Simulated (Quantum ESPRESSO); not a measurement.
## TaAgO3 (Pm-3m): modes at Γ and the response to a field

Which modes does TaAgO3 (Pm-3m) have at the zone centre?

Main program and level: Quantum ESPRESSO 7.5; DFT LDA, scalar-relativistic, plane waves, PseudoDojo norm-conserving pseudopotentials.

### 1. The starting structure

The structure is cubic, space group Pm-3m (No. 221). Conventional cell: a = 3.999 Å, b = 3.999 Å, c = 3.999 Å, α = 90.00°, β = 90.00°, γ = 90.00°. Nearest to Ta lie 6 O at 2.00 Å. Nearest to Ag lie 12 O at 2.83 Å. Nearest to O lie 2 Ta at 2.00 Å. Farther neighbours and most contacts between anions are not listed.

### 2. A probe with smearing

A cheap run with smearing and empty bands tells whether the crystal has a gap, which decides between fixed occupations and smearing later on.

Input file probe.in:

```
&control
   calculation = 'scf'
   prefix = 'x'
   outdir = './tmp'
   pseudo_dir = './pseudo'
   tprnfor = .true.
   tstress = .true.
   verbosity = 'high'
/
&system
   ibrav = 1
   celldm(1) = 7.55771397
   nat = 5
   ntyp = 3
   ecutwfc = 95.0
   occupations = 'smearing'
   smearing = 'gaussian'
   degauss = 0.01
/
&electrons
   conv_thr = 1.0d-07
   mixing_beta = 0.7
   electron_maxstep = 100
/
ATOMIC_SPECIES
 Ta    180.9479  Ta.upf
 Ag    107.8682  Ag.upf
 O      15.9990  O.upf
ATOMIC_POSITIONS crystal
 Ta     0.000000000   0.000000000   0.000000000
 Ag     0.500000000   0.500000000   0.500000000
 O      0.000000000   0.000000000   0.500000000
 O      0.000000000   0.500000000   0.000000000
 O      0.500000000   0.000000000   0.000000000
K_POINTS automatic
 4 4 4 0 0 0
```

Run with:

```console
OMP_NUM_THREADS=1 mpirun -n 8 pw.x -nk 8 -in probe.in > probe.out
```

Log:

```text
[banners, grids, parts of the stress and lines that vanish by symmetry left out]
Program PWSCF v.7.5
     bravais-lattice index     =            1
     lattice parameter (alat)  =       7.5577  a.u.
[...]
kinetic-energy cutoff     =      95.0000  Ry
     charge density cutoff     =     380.0000  Ry
     scf convergence threshold =      1.0E-07
[...]
Exchange-correlation= SLA  PW   NOGX NOGC
                           (   1   4   0   0   0   0   0)
[...]
48 Sym. Ops., with inversion, found
[...]
(     0          1          0      )
                  (     0          0          1      )
[...]
(  0.0000000  1.0000000  0.0000000 )
                  (  0.0000000  0.0000000  1.0000000 )
[...]
(     0         -1          0      )
                  (     0          0          1      )
[...]
( -1.0000000  0.0000000  0.0000000 )
                  (  0.0000000  1.0000000  0.0000000 )
[...]
number of k points=    10  Gaussian smearing, width (Ry)=  0.0100
[...]
End of self-consistent calculation
[...]
the Fermi energy is    10.7312 ev
!    total energy              =    -539.59189936 Ry
[...]
convergence has been achieved in  10 iterations
[...]
atom    1 type  1   force =     0.00000000    0.00000000    0.00000000
     atom    2 type  2   force =     0.00000000    0.00000000    0.00000000
     atom    3 type  3   force =     0.00000000    0.00000000    0.00000000
     atom    4 type  3   force =     0.00000000    0.00000000    0.00000000
     atom    5 type  3   force =     0.00000000    0.00000000    0.00000000
[...]
Total force =     0.000000     Total SCF correction =     0.000000
[...]
total   stress  (Ry/bohr**3)                   (kbar)     P=     -145.56
[...]
XML data file, charge density, pseudopotentials, collected wavefunctions

   JOB DONE.
```

Elapsed: 6.5 s, on 8 MPI ranks of Arm Neoverse V2, shared host.

Read from the output:

```
volume per atom   : 12.79 Å³
pressure          : -14.56 GPa
gap on the k-mesh : 1.499 eV
```

A gap of 1.5 eV opens on this mesh, so the crystal is taken as an insulator; the start stands at -15 GPa.

### 3. Relaxing the cell and atoms

The relaxation runs at a cutoff a fifth above that of the response, since stress converges more slowly with the basis than frequencies do. Forces and stress are brought to rest with tight thresholds.

Input file relax.in:

```
&control
   calculation = 'vc-relax'
   prefix = 'x'
   outdir = './tmp'
   pseudo_dir = './pseudo'
   tprnfor = .true.
   tstress = .true.
   forc_conv_thr = 2.0d-05
   etot_conv_thr = 1.0d-07
   nstep = 40
/
&system
   ibrav = 1
   celldm(1) = 7.55771397
   nat = 5
   ntyp = 3
   ecutwfc = 114
   occupations = 'fixed'
   nbnd = 27
/
&electrons
   conv_thr = 1.0d-11
   mixing_beta = 0.7
   electron_maxstep = 100
/
&ions
/
&cell
   press_conv_thr = 0.2
/
ATOMIC_SPECIES
 Ta    180.9479  Ta.upf
 Ag    107.8682  Ag.upf
 O      15.9990  O.upf
ATOMIC_POSITIONS crystal
 Ta     0.000000000   0.000000000   0.000000000
 Ag     0.500000000   0.500000000   0.500000000
 O      0.000000000   0.000000000   0.500000000
 O      0.000000000   0.500000000   0.000000000
 O      0.500000000   0.000000000   0.000000000
K_POINTS automatic
 6 6 6 0 0 0
```

Run with:

```console
OMP_NUM_THREADS=1 mpirun -n 8 pw.x -nk 8 -in relax.in > relax.out
```

Log:

```text
[banners, grids, parts of the stress and lines that vanish by symmetry left out]
[banner, memory and clock lines left out]
Program PWSCF v.7.5

[...]
kinetic-energy cutoff     =     114.0000  Ry
     charge density cutoff     =     456.0000  Ry
     scf convergence threshold =      1.0E-11
[...]
energy convergence thresh.=      1.0E-07
     force convergence thresh. =      2.0E-05
     press convergence thresh. =      2.0E-01
     Exchange-correlation= SLA  PW   NOGX NOGC
                           (   1   4   0   0   0   0   0)
[...]
48 Sym. Ops., with inversion, found
[...]
number of k points=    20
[...]
End of self-consistent calculation
[...]
highest occupied, lowest unoccupied level (ev):    10.0941   11.5968
!    total energy              =    -539.59349373 Ry
[...]
convergence has been achieved in  25 iterations
[...]
atom    1 type  1   force =     0.00000000    0.00000000    0.00000000
     atom    2 type  2   force =     0.00000000    0.00000000    0.00000000
     atom    3 type  3   force =     0.00000000    0.00000000    0.00000000
     atom    4 type  3   force =     0.00000000    0.00000000    0.00000000
     atom    5 type  3   force =     0.00000000    0.00000000    0.00000000
     Total force =     0.000000     Total SCF correction =     0.000000
[...]
total   stress  (Ry/bohr**3)                   (kbar)     P=     -145.54
[...]
number of bfgs steps    =   0
[...]
CELL_PARAMETERS (alat=  7.55771397)
[...]
ATOMIC_POSITIONS (crystal)
Ta               0.0000000000        0.0000000000        0.0000000000
Ag               0.5000000000        0.5000000000        0.5000000000
O                0.0000000000        0.0000000000        0.5000000000
O                0.0000000000        0.5000000000        0.0000000000
[...]
New effective cutoffs (rho, wfc):  478.87  119.84
[...]
End of self-consistent calculation
[...]
highest occupied, lowest unoccupied level (ev):    11.3856   13.0122
!    total energy              =    -539.60904955 Ry
[...]
convergence has been achieved in  11 iterations
[...]
atom    1 type  1   force =     0.00000000    0.00000000    0.00000000
     atom    2 type  2   force =     0.00000000    0.00000000    0.00000000
     atom    3 type  3   force =     0.00000000    0.00000000    0.00000000
     atom    4 type  3   force =     0.00000000    0.00000000    0.00000000
     atom    5 type  3   force =     0.00000000    0.00000000    0.00000000
     Total force =     0.000000     Total SCF correction =     0.000000
[...]
total   stress  (Ry/bohr**3)                   (kbar)     P=       10.10
[...]
number of bfgs steps    =   1
[...]
CELL_PARAMETERS (alat=  7.55771397)
[...]
ATOMIC_POSITIONS (crystal)
[...]
New effective cutoffs (rho, wfc):  477.37  119.46
[...]
End of self-consistent calculation
[...]
highest occupied, lowest unoccupied level (ev):    11.3018   12.9202
!    total energy              =    -539.60910566 Ry
[...]
convergence has been achieved in  10 iterations
[...]
atom    1 type  1   force =     0.00000000    0.00000000    0.00000000
     atom    2 type  2   force =     0.00000000    0.00000000    0.00000000
     atom    3 type  3   force =     0.00000000    0.00000000    0.00000000
     atom    4 type  3   force =     0.00000000    0.00000000    0.00000000
[...]
Total force =     0.000000     Total SCF correction =     0.000000
[...]
total   stress  (Ry/bohr**3)                   (kbar)     P=       -1.31
[...]
number of bfgs steps    =   2
[...]
CELL_PARAMETERS (alat=  7.55771397)
[...]
ATOMIC_POSITIONS (crystal)
[...]
New effective cutoffs (rho, wfc):  477.54  119.51
[...]
End of self-consistent calculation
[...]
highest occupied, lowest unoccupied level (ev):    11.3114   12.9308
!    total energy              =    -539.60910664 Ry
[...]
convergence has been achieved in   8 iterations
[...]
Total force =     0.000000     Total SCF correction =     0.000000
[...]
total   stress  (Ry/bohr**3)                   (kbar)     P=       -0.01
[...]
number of bfgs steps    =   3
[...]
small trust_radius: resetting bfgs history
[...]
CELL_PARAMETERS (alat=  7.55771397)
[...]
ATOMIC_POSITIONS (crystal)
[...]
New effective cutoffs (rho, wfc):  477.54  119.51
[...]
End of self-consistent calculation
[...]
highest occupied, lowest unoccupied level (ev):    11.3115   12.9309
!    total energy              =    -539.60910664 Ry
[...]
convergence has been achieved in   4 iterations
[...]
atom    3 type  3   force =     0.00000000    0.00000000    0.00000000
     atom    4 type  3   force =     0.00000000    0.00000000    0.00000000
     atom    5 type  3   force =     0.00000000    0.00000000    0.00000000
     Total force =     0.000000     Total SCF correction =     0.000000
[...]
total   stress  (Ry/bohr**3)                   (kbar)     P=        0.00
[...]
bfgs converged in   5 scf cycles and   4 bfgs steps
[...]
End of BFGS Geometry Optimization
     Final enthalpy           =    -539.6091066444 Ry
     File ./tmp/x.bfgs deleted, as requested
[...]
CELL_PARAMETERS (alat=  7.55771397)
[...]
ATOMIC_POSITIONS (crystal)
[...]
O                0.0000000000        0.5000000000        0.0000000000
O                0.5000000000        0.0000000000        0.0000000000
[...]
Final scf calculation at the relaxed structure.
[...]
kinetic-energy cutoff     =     114.0000  Ry
     charge density cutoff     =     456.0000  Ry
     scf convergence threshold =      1.0E-13
[...]
press convergence thresh. =      2.0E-01
     Exchange-correlation= SLA  PW   NOGX NOGC
                           (   1   4   0   0   0   0   0)
[...]
48 Sym. Ops., with inversion, found
[...]
number of k points=    20
[...]
End of self-consistent calculation
[...]
highest occupied, lowest unoccupied level (ev):    11.3115   12.9309
!    total energy              =    -539.60910002 Ry
[...]
convergence has been achieved in  23 iterations
[...]
atom    1 type  1   force =     0.00000000    0.00000000    0.00000000
     atom    2 type  2   force =     0.00000000    0.00000000    0.00000000
     atom    3 type  3   force =     0.00000000    0.00000000    0.00000000
     atom    4 type  3   force =     0.00000000    0.00000000    0.00000000
     atom    5 type  3   force =     0.00000000    0.00000000    0.00000000
     Total force =     0.000000     Total SCF correction =     0.000000
[...]
total   stress  (Ry/bohr**3)                   (kbar)     P=        0.02
[...]
XML data file, charge density, pseudopotentials, collected wavefunctions
```

Wall time 1.7 min (8 MPI ranks); 14 min of CPU time.

Step by step:

| step | energy less that of the first step (eV) | largest force (eV/Å) | pressure (GPa) | volume (Å³) |
| --- | --- | --- | --- | --- |
| 1 | 0.0000 | 0.0000 | -14.55 | 63.97 |
| 2 | -0.2116 | 0.0000 | 1.01 | 59.34 |
| 3 | -0.2124 | 0.0000 | -0.13 | 59.62 |
| 4 | -0.2124 | 0.0000 | 0.00 | 59.59 |
| 5 | -0.2124 | 0.0000 | 0.00 | 59.59 |
| 6 | -0.2123 | 0.0000 | 0.00 | 59.59 |

| conventional cell, symmetrised | before | after | change |
| --- | --- | --- | --- |
| a (Å) | 3.999 | 3.906 | -2.3 % |
| b (Å) | 3.999 | 3.906 | -2.3 % |
| c (Å) | 3.999 | 3.906 | -2.3 % |
| volume (Å³/atom) | 12.79 | 11.92 | -6.9 % |

Final coordinates:

```xyz
5
Lattice="3.9059 0.0000 0.0000 0.0000 3.9059 0.0000 0.0000 0.0000 3.9059" Properties=species:S:1:pos:R:3 pbc="T T T"
Ta    0.0000    0.0000    0.0000
Ag    1.9529    1.9529    1.9529
O     0.0000    0.0000    1.9529
O     0.0000    1.9529    0.0000
O     1.9529    0.0000    0.0000
```

The last row of the table of steps is pw.x's closing run on a basis chosen anew for the final cell, so its energy can jump.

Read from the output:

| Property | Result |
| --- | --- |
| volume per atom | 11.92 Å³ |
| pressure | 0.002 GPa |
| gap on the k-mesh | 1.619 eV |

The volume changes by -6.9 % from the cell with which this run began.

### 4. Self-consistent run for the response

The response is built on this ground state, so it is converged far tighter than an energy would need. With a gap, occupations are fixed, which also allows the response to an electric field.

Input file scf.in:

```
&control
   calculation = 'scf'
   prefix = 'x'
   outdir = './tmp'
   pseudo_dir = './pseudo'
   tprnfor = .true.
   tstress = .true.
/
&system
   ibrav = 1
   celldm(1) = 7.38100819
   nat = 5
   ntyp = 3
   ecutwfc = 95.0
   occupations = 'fixed'
   nbnd = 27
/
&electrons
   conv_thr = 1.0d-12
   mixing_beta = 0.7
   electron_maxstep = 100
/
ATOMIC_SPECIES
 Ta    180.9479  Ta.upf
 Ag    107.8682  Ag.upf
 O      15.9990  O.upf
ATOMIC_POSITIONS crystal
 Ta     0.000000000   0.000000000   0.000000000
 Ag     0.500000000   0.500000000   0.500000000
 O      0.000000000   0.000000000   0.500000000
 O      0.000000000   0.500000000   0.000000000
 O      0.500000000   0.000000000   0.000000000
K_POINTS automatic
 8 8 8 0 0 0
```

Run with:

```console
OMP_NUM_THREADS=1 mpirun -n 8 pw.x -nk 8 -in scf.in > scf.out
```

Log:

```text
[banners, grids, parts of the stress and lines that vanish by symmetry left out]
[banner, memory and clock lines left out]
Program PWSCF v.7.5

[...]
kinetic-energy cutoff     =      95.0000  Ry
     charge density cutoff     =     380.0000  Ry
     scf convergence threshold =      1.0E-12
[...]
Exchange-correlation= SLA  PW   NOGX NOGC
                           (   1   4   0   0   0   0   0)
[...]
48 Sym. Ops., with inversion, found
[...]
number of k points=    35
[...]
End of self-consistent calculation
[...]
highest occupied, lowest unoccupied level (ev):    11.3112   12.9308
!    total energy              =    -539.60910305 Ry
[...]
convergence has been achieved in  18 iterations
[...]
atom    1 type  1   force =     0.00000000    0.00000000    0.00000000
     atom    2 type  2   force =     0.00000000    0.00000000    0.00000000
     atom    3 type  3   force =     0.00000000    0.00000000    0.00000000
     atom    4 type  3   force =     0.00000000    0.00000000    0.00000000
     atom    5 type  3   force =     0.00000000    0.00000000    0.00000000
     Total force =     0.000000     Total SCF correction =     0.000000
[...]
total   stress  (Ry/bohr**3)                   (kbar)     P=       -0.05
[...]
XML data file, charge density, pseudopotentials, collected wavefunctions
```

Wall time 23 s (8 MPI ranks).

Numbers from this step:

* pressure: -0.005 GPa
* gap on the k-mesh: 1.620 eV

The cell stands at -0.005 GPa, close enough for phonons.

(Part 1 of 3 ends here.)

[Host names and launcher messages were left out of these logs when they were recorded.]

[Logs are printed without paths, hosts, clocks, repeated set-up lines and the standing remarks that a program may print on its own settings, such as how far it seeks lower states.]

[Hosts, paths, dates, database ids (printed as entryN), source tags and the programs' standing remarks are cut or masked in the printed files.]
